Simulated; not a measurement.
# Ag/LiH/TiAl: conductance against the thickness of the layer

Aim: the conductance of Ag/LiH/TiAl junctions as the barrier thickens. The lower electrode is Ag fcc(001), the upper one TiAl L1_0(001); the barrier is LiH rock salt(001) (non-polar). In the first transport cell, after relaxation, the nearest pair of electrode and barrier is Ag–Li at 3.12 Å, along the normal, at the lower face and Ti–H at 1.97 Å, along the normal, at the upper one. All share a net of side 2.934 Å, which strains the lower electrode by +0.0 %, the upper one by +4.0 % and the barrier by +3.5 %, against typed lattice constants near PBE's. The first steps treat the bulk electrodes alone.

Method: PBE DFT, plane waves, PAW files, in the first sound run; inputs show where later runs differ.

## Step 1: The starting structure

Symmetry: Fm-3m, No. 225, cubic system. The conventional cell has a = 4.150 Å, b = 4.150 Å, c = 4.150 Å, α = 90.00°, β = 90.00°, γ = 90.00°. Nearest to Ag lie 12 Ag at 2.93 Å.

## Step 2: Layer spacing of the electrode, electrode Ag fcc(001)

The electrode is held to the junction's net and relaxed along the normal; its spacing is used for the ideal lead layers.

Input file input.yaml:

```yaml
crystal:
  lattice:
    - [2.934, 0.0, 0.0]
    - [0.0, 2.934, 0.0]
    - [0.0, 0.0, 4.1504881856]
  atoms:
    - { symbol: Ag, position: [0.0, 0.0, 0.0] }
    - { symbol: Ag, position: [0.5, 0.5, 0.5] }
kpoints:
  mp_grid: { grid: [12, 12, 8] }
scf:
  occupations: { method: fermi_dirac, width: 0.1 }
  max_iter: 150
hamiltonian:
  xc: pbe
relax:
  f_tol: 0.01
  max_steps: 40
  cell: { fix: [a, b, angles] }
```

Started as:

```console
$ dft run input.yaml --threads 4 --pin off --max-ram 12288MiB --backend cpu --events-out ev --progress --plain --runs-dir out
```

Numbers of over 12 decimals in the logs are rounded to 6 here.

The log of the run:

```text
Engine: dft, aarch64-unknown-linux-gnu
Pseudopotentials: kind: paw
Pseudopotential: Ag, paw, valence charge 19, recommended cutoff 420 eV (normal), Ag.paw
Functional definition: PBE
  parameter kappa = 0.804
  parameter beta = 0.066725
  exchange = pbe_x(kappa = kappa, mu = beta*pi^2/3)
  correlation = pbe_c(beta = beta)
Crystal: 2 atoms, lattice volume = 35.729 Å³
Basis set: ecut = 420 eV, 681 PW (Γ), exchange–correlation on 40×40×60 points (8 copies of the dense FFT grid, shifted against one another)
Bands: 23, of which v1, the nominal top of the filled ones, is band 19 counted from 1 (18 counted from 0)
Symmetry: 32 space group operations
Space group: I4/mmm (ITA 139), of the structure as read, at distance tolerance 3.3e-5 Å
k-points: 140 of 1152
Non-local potential: Ag, projectors of the file, l = 0: 3, l = 1: 2, l = 2: 2, l = 3: 1
PAW form: soft (Blöchl's): semilocal exchange-correlation on the pseudo side does not see the compensation charge
PAW one-centre angular grid: Ag, 590 points (default); XC on 64 Gauss nodes
Initial density: superposition of atomic densities (neutral atoms: chi_scale 0, normalization atom), corrected by the library's trained network
Initial wavefunctions: pseudopotential atomic-orbital guess
Functional: x = pbe(κ = 0.804, μ = 0.219515), c = pbe(β = 0.066725)
SCF iter   1: F=—  HF=-15181.114916 eV  |F-HF|=—  |Δ(HF+E_count)|=         —  Δρ=8.57e-4  dr2=5.22e-5  ethr=1.77e-3  ⟨swp⟩=4.6  Hψ=11751  notcnv=0
preconditioner: auto → Kerker (q_TF=auto, 2.756 Å⁻¹)  [metal: Δε(μ)=0.065 eV  Ē_g=10.919 eV  σ=0.100 eV  W_gap=0.16  n_scr=14 (ndim 8)  ℏωp=29.1 eV  f_vac=0.000  D(μ)=0.52/eV (n_scr^D=2)]
SCF iter   2: F=—  HF=-15181.115641 eV  |F-HF|=—  |Δ(HF+E_count)|=   7.25e-4  Δρ=4.70e-4  dr2=1.37e-5  ethr=1.37e-7  ⟨swp⟩=2.8  Hψ=7945  notcnv=0
SCF iter   3: F=—  HF=-15181.115715 eV  |F-HF|=—  |Δ(HF+E_count)|=   7.37e-5  Δρ=8.18e-5  dr2=7.71e-7  ethr=3.60e-8  ⟨swp⟩=2.0  Hψ=4782  notcnv=0
iter 4 did not close the SCF: its close was put off for the readings that it lacked (scf_convergence_deferred on its scf_iter line)
SCF iter   4: F=-15181.115717 eV  HF=-15181.115717 eV  |F-HF|=4.66e-8  |Δ(HF+E_count)|=   2.23e-6  Δρ=1.70e-5  dr2=6.29e-8  ethr=2.03e-9  ⟨swp⟩=2.0  Hψ=4772  notcnv=0
iter 5 did not close the SCF: its close was put off for the readings that it lacked (scf_convergence_deferred on its scf_iter line)
SCF iter   5: F=-15181.115717 eV  HF=-15181.115717 eV  |F-HF|=4.77e-10  |Δ(HF+E_count)|=   5.07e-8  Δρ=4.03e-6  dr2=5.42e-9  ethr=1.66e-10  ⟨swp⟩=2.3  Hψ=4594  notcnv=0
SCF iter   6: F=-15181.115717 eV  HF=-15181.115717 eV  |F-HF|=7.09e-11  |Δ(HF+E_count)|=  8.06e-10  Δρ=9.68e-7  dr2=2.58e-10  ethr=1.43e-11  ⟨swp⟩=1.7  Hψ=8797  notcnv=0
SCF 1 converged in 6 iterations: F = -15181.115717 eV  dr2 = 2.58e-10
  greatest PAW one-centre occupation: 1.000 electrons in one spin orbital (limit 2), on the Ag atom at site 1 (counted from 0), in its partial waves of l = 0
relax step   1: F+E_penalty+E_count = -15181.11571693 eV  Δ(F+E_penalty+E_count) = +0.000e0 eV  max|allowed force component| = 9.318e-30 eV/Å  Δτ_max = 0.0000 Å  P = -0.116 GPa  Ω = 35.729 Å³  fix = [a, b, alpha, beta, gamma]  reactions: a +0.060, b +0.060 GPa  (6 SCF iters, dr2 threshold 1.00e-7 eV, accepted)
Crystal: 2 atoms, lattice volume = 35.564 Å³
Basis set: ecut = 420 eV, 673 PW (Γ), exchange–correlation on 40×40×60 points (8 copies of the dense FFT grid, shifted against one another)
Initial density: handed on by an earlier stage of this run
Initial wavefunctions: those handed on with the density
iter 1 solved again at ethr=2.96e-7 eV; its pass at ethr=3.10e-3 eV (dr2=1.13e-4 eV) is discarded
SCF iter   1: F=—  HF=-15181.116048 eV  |F-HF|=—  |Δ(HF+E_count)|=         —  Δρ=4.78e-4  dr2=8.77e-5  ethr=2.96e-7  ⟨swp⟩=2.0  Hψ=15169  notcnv=0
preconditioner: auto → Kerker (q_TF=auto, 2.759 Å⁻¹)  [metal: Δε(μ)=0.077 eV  Ē_g=10.953 eV  σ=0.100 eV  W_gap=0.19  n_scr=14 (ndim 8)  ℏωp=29.2 eV  f_vac=0.000  D(μ)=0.51/eV (n_scr^D=2)]
SCF iter   2: F=—  HF=-15181.116009 eV  |F-HF|=—  |Δ(HF+E_count)|=   3.92e-5  Δρ=1.98e-4  dr2=1.27e-5  ethr=2.31e-7  ⟨swp⟩=2.6  Hψ=5119  notcnv=0
SCF iter   3: F=—  HF=-15181.116006 eV  |F-HF|=—  |Δ(HF+E_count)|=   2.83e-6  Δρ=8.31e-5  dr2=1.87e-6  ethr=3.34e-8  ⟨swp⟩=1.4  Hψ=3524  notcnv=0
SCF iter   4: F=-15181.116006 eV  HF=-15181.116006 eV  |F-HF|=4.39e-9  |Δ(HF+E_count)|=   2.68e-8  Δρ=1.71e-5  dr2=5.90e-8  ethr=5.26e-10  ⟨swp⟩=2.5  Hψ=12642  notcnv=0
SCF 2 converged in 4 iterations: F = -15181.116006 eV  dr2 = 5.90e-8
relax step   2: F+E_penalty+E_count = -15181.11600583 eV  Δ(F+E_penalty+E_count) = -2.889e-4 eV  max|allowed force component| = 9.664e-30 eV/Å  Δτ_max = 0.0000 Å  P = +0.300 GPa  Ω = 35.564 Å³  energy of the carried Pulay correction = +6.643e-5 eV  fix = [a, b, alpha, beta, gamma]  reactions: a +0.432, b +0.432 GPa  (4 SCF iters, dr2 threshold 2.00e-7 eV, accepted)
Initial wavefunctions: pseudopotential atomic-orbital guess (no wavefunctions were taken with the density)
iter 1 solved again at ethr=8.91e-10 eV; its pass at ethr=3.10e-3 eV (dr2=3.39e-7 eV) is discarded
SCF iter   1: F=—  HF=-15181.115957 eV  |F-HF|=—  |Δ(HF+E_count)|=         —  Δρ=2.42e-5  dr2=8.92e-8  ethr=8.91e-10  ⟨swp⟩=4.0  Hψ=22598  notcnv=0
preconditioner: auto → Kerker (q_TF=auto, 2.759 Å⁻¹)  [metal: Δε(μ)=0.078 eV  Ē_g=10.957 eV  σ=0.100 eV  W_gap=0.19  n_scr=14 (ndim 8)  ℏωp=29.2 eV  f_vac=0.000  D(μ)=0.51/eV (n_scr^D=2)]
SCF iter   2: F=—  HF=-15181.115940 eV  |F-HF|=—  |Δ(HF+E_count)|=   1.76e-5  Δρ=1.05e-5  dr2=2.12e-8  ethr=2.35e-10  ⟨swp⟩=2.6  Hψ=5972  notcnv=0
SCF iter   3: F=—  HF=-15181.115940 eV  |F-HF|=—  |Δ(HF+E_count)|=   1.21e-8  Δρ=4.71e-6  dr2=6.30e-9  ethr=5.58e-11  ⟨swp⟩=1.2  Hψ=3617  notcnv=0
SCF iter   4: F=—  HF=-15181.115940 eV  |F-HF|=—  |Δ(HF+E_count)|=   3.18e-9  Δρ=8.91e-7  dr2=1.43e-10  ethr=1.66e-11  ⟨swp⟩=2.2  Hψ=4784  notcnv=0
SCF iter   5: F=-15181.115940 eV  HF=-15181.115940 eV  |F-HF|=0.00e0  |Δ(HF+E_count)|=  9.09e-11  Δρ=1.84e-7  dr2=1.10e-11  ethr=1.00e-12  ⟨swp⟩=5.0  Hψ=13155  notcnv=0
SCF 3 converged in 5 iterations: F = -15181.115940 eV  dr2 = 1.10e-11
relax step   3: F+E_penalty+E_count = -15181.11593984 eV  Δ(F+E_penalty+E_count) = +6.600e-5 eV  max|allowed force component| = 6.360e-30 eV/Å  Δτ_max = 0.0000 Å  P = +0.302 GPa  Ω = 35.564 Å³  fix = [a, b, alpha, beta, gamma]  reactions: a +0.433, b +0.433 GPa  stress off target by 3.95e-2 GPa on what of the cell is left free  SCF on the basis re-selected at this cell (its energy is not comparable with the rows above)  (5 SCF iters)
basis re-selected at this cell: Δ(F+E_penalty+E_count) = +6.600e-5 eV, ΔP = +0.001 GPa vs the last step (what re-selecting the basis moved, of the pressure what is left beyond the Pulay correction that the steps carried, after the strain that the cell walked since its last selection, with what the two solves' SCF thresholds leave and, on support functions, any second-order correction that the steps lacked; it is no m [...]
SCF converged after 5 iterations
Free energy (F): -15181.115940 eV
Harris-Foulkes:  -15181.115940 eV  (|F-HF|=0.00e0)
Internal energy: -15181.098721 eV  (E = F + TS)
E sigma→0 (E₀):  -15181.107330 eV
Entropy (-TS):   -0.017219 eV (-8.609 meV/atom)
Fermi energy:    16.473327 eV
--- Per-component energies (eV) ---
  E_band       = -499.085145
  E_kinetic    = 1054.025971
  E_local      = -4518.154260  (includes V_loc(G=0)·N_el)
  E_nonlocal   = 160.055924
  E_hartree    = 2048.726264
  E_xc         = -369.496441
  E_vxc        = -469.464780  (∫ρ·V_xc dr)
  E_paw        = -7804.007693  (= ΣΔE_a)
  E_vpaw       = -823.001052  (= ΣTr[D̂ρ^β])
  E_aug_tail   = 0.000658  (compensation charges beyond the density's cutoff)
  E_ewald      = -5752.249143
  E_smearing   = -0.017219  (= −TS)
  E_closure    = 0.000000  (closes the sum)
  Σ components = -15181.115940   (vs F -15181.115940, Δ=0.00e0)
--- Forces (eV/Å), atoms counted from 1 ---
  atom   1  Ag     0.00000000     0.00000000     0.00000000
  atom   2  Ag     0.00000000     0.00000000     0.00000000
  max |Σ_I F_I| component: 2.51e-29 eV/Å
--- Stress (GPa, compression-positive) ---
        0.432696       0.000000       0.000000
       -0.000000       0.432696       0.000000
        0.000000       0.000000       0.039457
  P = ⅓ Tr σ = 0.3016 GPa (3.016 kbar)
--- Relaxed structure (2 steps of the walk, 2 accepted, 1 SCFs on fresh bases) ---
  F+E_penalty+E_count = -15181.11593984 eV   max|allowed force component| = 6.360e-30 eV/Å   (the final SCF, on the basis selected at the relaxed cell)
  cell:  # Å, volume = 35.5641 Å³
    - [2.934, 0, 0.0]
    - [0, 2.934, 0.0]
    - [0.0, 0.0, 4.131352]
  atoms:
    - { symbol: Ag, position: [0.0, 0.0, 0.0] }
    - { symbol: Ag, position: [0.5, 0.5, 0.5] }
```

Elapsed: 2.6 s, on 4 threads of Arm Neoverse V2, shared host; peak memory 0.39 GiB.

The steps of the relaxation:

```
step  energy less that of the first step (eV)  largest force component (eV/Å)  pressure (GPa)  volume (Å³)
   1                                   0.0000                          0.0000           -0.12        35.73
   2                                  -0.0003                          0.0000            0.30        35.56
  3*                                  -0.0002                          0.0000            0.30        35.56
```

Relaxation steps marked * repeat the geometry before them on a plane-wave basis chosen anew for their cell, so energy and pressure can jump there.

The run keeps the 32 symmetry operations that it works with, so distortions that break them were not tested.

```
     cell as run  before  after  change
           a (Å)   2.934  2.934  +0.0 %
           b (Å)   2.934  2.934  +0.0 %
           c (Å)   4.150  4.131  -0.5 %
volume (Å³/atom)   17.86  17.78  -0.5 %
```

The relaxed structure:

```cif
data_structure
_symmetry_space_group_name_H-M 'P 1'
_symmetry_Int_Tables_number 1
_cell_length_a 2.9340
_cell_length_b 2.9340
_cell_length_c 4.1314
_cell_angle_alpha 90.000
_cell_angle_beta 90.000
_cell_angle_gamma 90.000
_cell_volume 35.56
loop_
_atom_site_label
_atom_site_type_symbol
_atom_site_fract_x
_atom_site_fract_y
_atom_site_fract_z
_atom_site_occupancy
Ag1 Ag 0.00000 0.00000 0.00000 1
Ag2 Ag 0.50000 0.50000 0.50000 1
```

Numbers from this step:

| Quantity | Value |
| --- | --- |
| free energy | -15181.1159 eV |
| Fermi energy | 16.47 eV |
| pressure | 0.3016 GPa |

The cell shrank by 0.5 % in volume.

## Step 3: The strained electrode, electrode TiAl L1 0(001)

System of this step: TiAl. Symmetry: P4/mmm, No. 123, tetragonal system. Conventional cell: a = 2.934 Å, b = 2.934 Å, c = 3.956 Å, α = 90.00°, β = 90.00°, γ = 90.00°. Ti has 8 Al at 2.87 Å and 4 Ti at 2.93 Å nearest. Al has 8 Ti at 2.87 Å and 4 Al at 2.93 Å nearest. Farther neighbours are not listed.

The electrode is held to the junction's net and relaxed along the normal; its spacing is used for the ideal lead layers.

input.yaml, the sections that differ from step 2:

```yaml
crystal:
  lattice:
    - [2.934, 0.0, 0.0]
    - [0.0, 2.934, 0.0]
    - [0.0, 0.0, 3.9562523597]
  atoms:
    - { symbol: Ti, position: [0.0, 0.0, 0.0] }
    - { symbol: Al, position: [0.5, 0.5, 0.5] }
# kpoints, scf, hamiltonian, relax: as in step 2
```

The log of the run:

```text
[...]
Crystal: 2 atoms, lattice volume = 34.057 Å³
Basis set: ecut = 420 eV, 657 PW (Γ), exchange–correlation on 40×40×54 points (8 copies of the dense FFT grid, shifted against one another)
Bands: 12, of which v1, the nominal top of the filled ones, is band 8 counted from 1 (7 counted from 0)
Symmetry: 16 space group operations
[...]
k-points: 140 of 1152
[...]
SCF iter   1: F=—  HF=-3037.965187 eV  |F-HF|=—  |Δ(HF+E_count)|=         —  Δρ=2.68e-3  dr2=3.62e-3  ethr=1.77e-3  ⟨swp⟩=5.0  Hψ=8431  notcnv=0
[...]
SCF iter   6: F=-3037.964730 eV  HF=-3037.964730 eV  |F-HF|=4.34e-10  |Δ(HF+E_count)|=   2.29e-9  Δρ=1.99e-6  dr2=1.06e-9  ethr=1.01e-10  ⟨swp⟩=1.1  Hψ=5175  notcnv=0
SCF 1 converged in 6 iterations: F = -3037.964730 eV  dr2 = 1.06e-9
[...]
relax step   1: F+E_penalty+E_count = -3037.96473044 eV  Δ(F+E_penalty+E_count) = +0.000e0 eV  max|allowed force component| = 7.889e-31 eV/Å  Δτ_max = 0.0000 Å  P = -4.907 GPa  Ω = 34.057 Å³  fix = [a, b, alpha, beta, gamma]  reactions: a -6.351, b -6.351 GPa  (6 SCF iters, dr2 threshold 1.00e-7 eV, accepted)
Crystal: 2 atoms, lattice volume = 33.468 Å³
Basis set: ecut = 420 eV, 633 PW (Γ), exchange–correlation on 40×40×54 points (8 copies of the dense FFT grid, shifted against one another)
[...]
SCF iter   6: F=-3037.968141 eV  HF=-3037.968141 eV  |F-HF|=5.00e-12  |Δ(HF+E_count)|=  2.27e-10  Δρ=2.07e-7  dr2=7.76e-12  ethr=2.69e-12  ⟨swp⟩=1.0  Hψ=5033  notcnv=0
SCF 2 converged in 6 iterations: F = -3037.968141 eV  dr2 = 7.76e-12
relax step   2: F+E_penalty+E_count = -3037.96814118 eV  Δ(F+E_penalty+E_count) = -3.411e-3 eV  max|allowed force component| = 2.465e-32 eV/Å  Δτ_max = 0.0000 Å  P = -3.248 GPa  Ω = 33.468 Å³  energy of the carried Pulay correction = +1.559e-4 eV  fix = [a, b, alpha, beta, gamma]  reactions: a -5.009, b -5.009 GPa  (6 SCF iters, dr2 threshold 2.00e-7 eV, accepted)
Crystal: 2 atoms, lattice volume = 33.539 Å³
[...]
SCF iter   6: F=-3037.968180 eV  HF=-3037.968180 eV  |F-HF|=0.00e0  |Δ(HF+E_count)|=  2.73e-12  Δρ=3.42e-8  dr2=2.53e-13  ethr=1.00e-12  ⟨swp⟩=1.0  Hψ=3920  notcnv=0
SCF 3 converged in 6 iterations: F = -3037.968180 eV  dr2 = 2.53e-13
relax step   3: F+E_penalty+E_count = -3037.96818046 eV  Δ(F+E_penalty+E_count) = -3.928e-5 eV  max|allowed force component| = 4.314e-32 eV/Å  Δτ_max = 0.0000 Å  P = -3.455 GPa  Ω = 33.539 Å³  energy of the carried Pulay correction = +1.371e-4 eV  fix = [a, b, alpha, beta, gamma]  reactions: a -5.177, b -5.177 GPa  (6 SCF iters, dr2 threshold 1.88e-7 eV, accepted)
[...]
SCF iter   8: F=-3037.968059 eV  HF=-3037.968059 eV  |F-HF|=4.55e-13  |Δ(HF+E_count)|=    0.00e0  Δρ=1.39e-9  dr2=4.70e-16  ethr=1.00e-12  ⟨swp⟩=2.0  Hψ=4955  notcnv=0
SCF 4 converged in 8 iterations: F = -3037.968059 eV  dr2 = 4.70e-16
relax step   4: F+E_penalty+E_count = -3037.96805886 eV  Δ(F+E_penalty+E_count) = +1.216e-4 eV  max|allowed force component| = 6.163e-32 eV/Å  Δτ_max = 0.0000 Å  P = -3.459 GPa  Ω = 33.539 Å³  fix = [a, b, alpha, beta, gamma]  reactions: a -5.180, b -5.180 GPa  stress off target by 1.77e-2 GPa on what of the cell is left free  SCF on the basis re-selected at this cell (its energy is not comparable with the rows above)  (8 SCF iters)
[...]
SCF converged after 8 iterations
Free energy (F): -3037.968059 eV
[...]
Internal energy: -3037.906289 eV  (E = F + TS)
E sigma→0 (E₀):  -3037.937174 eV
Entropy (-TS):   -0.061770 eV (-30.885 meV/atom)
Fermi energy:    10.619596 eV
[...]
--- Stress (GPa, compression-positive) ---
       -5.179706       0.000000      -0.000000
        0.000000      -5.179706       0.000000
       -0.000000       0.000000      -0.017664
  P = ⅓ Tr σ = -3.4590 GPa (-34.590 kbar)
--- Relaxed structure (3 steps of the walk, 3 accepted, 1 SCFs on fresh bases) ---
[...]
cell:  # Å, volume = 33.5389 Å³
    - [2.934, 0, 0]
    - [0, 2.934, 0]
    - [0, 0, 3.896085]
  atoms:
    - { symbol: Ti, position: [0, 0, 0] }
    - { symbol: Al, position: [0.5, 0.5, 0.5] }
```

Wall time 2.6 s (4 threads); peak memory 0.37 GiB.

Relaxation path:

```
step  energy less that of the first step (eV)  largest force component (eV/Å)  pressure (GPa)  volume (Å³)
   1                                   0.0000                          0.0000           -4.91        34.06
   2                                  -0.0034                          0.0000           -3.25        33.47
   3                                  -0.0034                          0.0000           -3.45        33.54
  4*                                  -0.0033                          0.0000           -3.46        33.54
```

Relaxation steps marked * repeat the geometry before them on a plane-wave basis chosen anew for their cell, so energy and pressure can jump there.

The run keeps the 16 symmetry operations that it works with, so distortions that break them were not tested.

```
conventional cell, symmetrised  before  after  change
                         a (Å)   2.934  2.934  +0.0 %
                         b (Å)   2.934  2.934  +0.0 %
                         c (Å)   3.956  3.896  -1.5 %
              volume (Å³/atom)   17.03  16.77  -1.5 %
```

The relaxed structure:

```xyz
2
Lattice="2.9340 0.0000 0.0000 0.0000 2.9340 0.0000 0.0000 0.0000 3.8961" Properties=species:S:1:pos:R:3 pbc="T T T"
Ti    0.0000    0.0000    0.0000
Al    1.4670    1.4670    1.9480
```

Numbers from this step:

| Quantity | Value |
| --- | --- |
| free energy | -3037.9681 eV |
| Fermi energy | 10.62 eV |
| pressure | -3.459 GPa |

The cell shrank by 1.5 % in volume.

(Continued in part 2 of 6.)

[Logs are printed without paths, hosts, clocks, repeated set-up lines and the standing remarks that a program may print on its own settings, such as how far it seeks lower states.]

[Hosts, paths, dates, database ids (printed as entryN), source tags and the programs' standing remarks are cut or masked in the printed files.]
